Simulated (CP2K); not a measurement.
Consider malonaldehyde enol at its PBE geometry (Å).

```xyz
9

O     2.5329   -0.6616   -0.4711
C     1.4794   -0.2637    0.0312
C     0.1949   -0.3080   -0.6539
C    -0.9641    0.1331   -0.1151
O    -1.0294    0.6753    1.1337
H     1.4745    0.1579    1.0616
H     0.1699   -0.7240   -1.6596
H    -1.9086    0.0771   -0.6619
H    -1.9494    0.9139    1.3352
```

Method: CP2K XAS_TDP, all-electron GAPW, PBEh(45%), aug-cc-pVDZ, TDA, GW2X-corrected core level, no relativity.

Q: Where do the O K-edge lines lie, and how strong are they?

Leading lines: O1 530.69 eV and O5 535.77 eV. The leading line of an atom is its first one with 35 % of the strongest within 2.5 eV of its lowest line over the strength cut. Core ionisation energies at this level: O1 537.33 and O5 540.24 eV.

The first six lines of each atom with a strength over 0.0015:

```
                  atom  energy (eV)  states  strength, one atom  above the computed threshold
      O1 (bonded to C)       530.69       1              0.0421                              
                             536.80       1              0.0016                              
                             538.02       1              0.0024                           yes
                             538.30       2              0.0015                           yes
                             538.83       1              0.0022                           yes
                             538.93       1              0.0022                           yes
O5 (bonded to C and H)       535.77       1              0.0121                              
                             536.25       1              0.0174                              
                             538.73       1              0.0069                              
                             539.09       1              0.0069                              
                             539.40       1              0.0056                              
                             539.57       1              0.0216
```

Lines are vertical, at one geometry, with no vibrational structure. GW2X ionisation energies and lines can be off by 1 to 2 eV either way, and a good line position may hide errors that cancel. These values hold no scalar relativity, about 0.4 eV for O 1s. Rydberg lines, and the discretised continuum above threshold, depend on the basis and the box.

Measured cost: 15 s on 2 threads of Arm Neoverse V2, shared host (CP2K, core-level spectrum, PBEh(45%), all-electron, C3H4O2, 9 atoms, basis aug-cc-pVDZ).

[Banner, clock and machine lines of the logs are left out without a mark of their own.]

[Logs are printed without paths, hosts, clocks, repeated set-up lines and the standing remarks that a program may print on its own settings, such as how far it seeks lower states.]

[Hosts, paths, dates, database ids (printed as entryN), source tags and the programs' standing remarks are cut or masked in the printed files.]
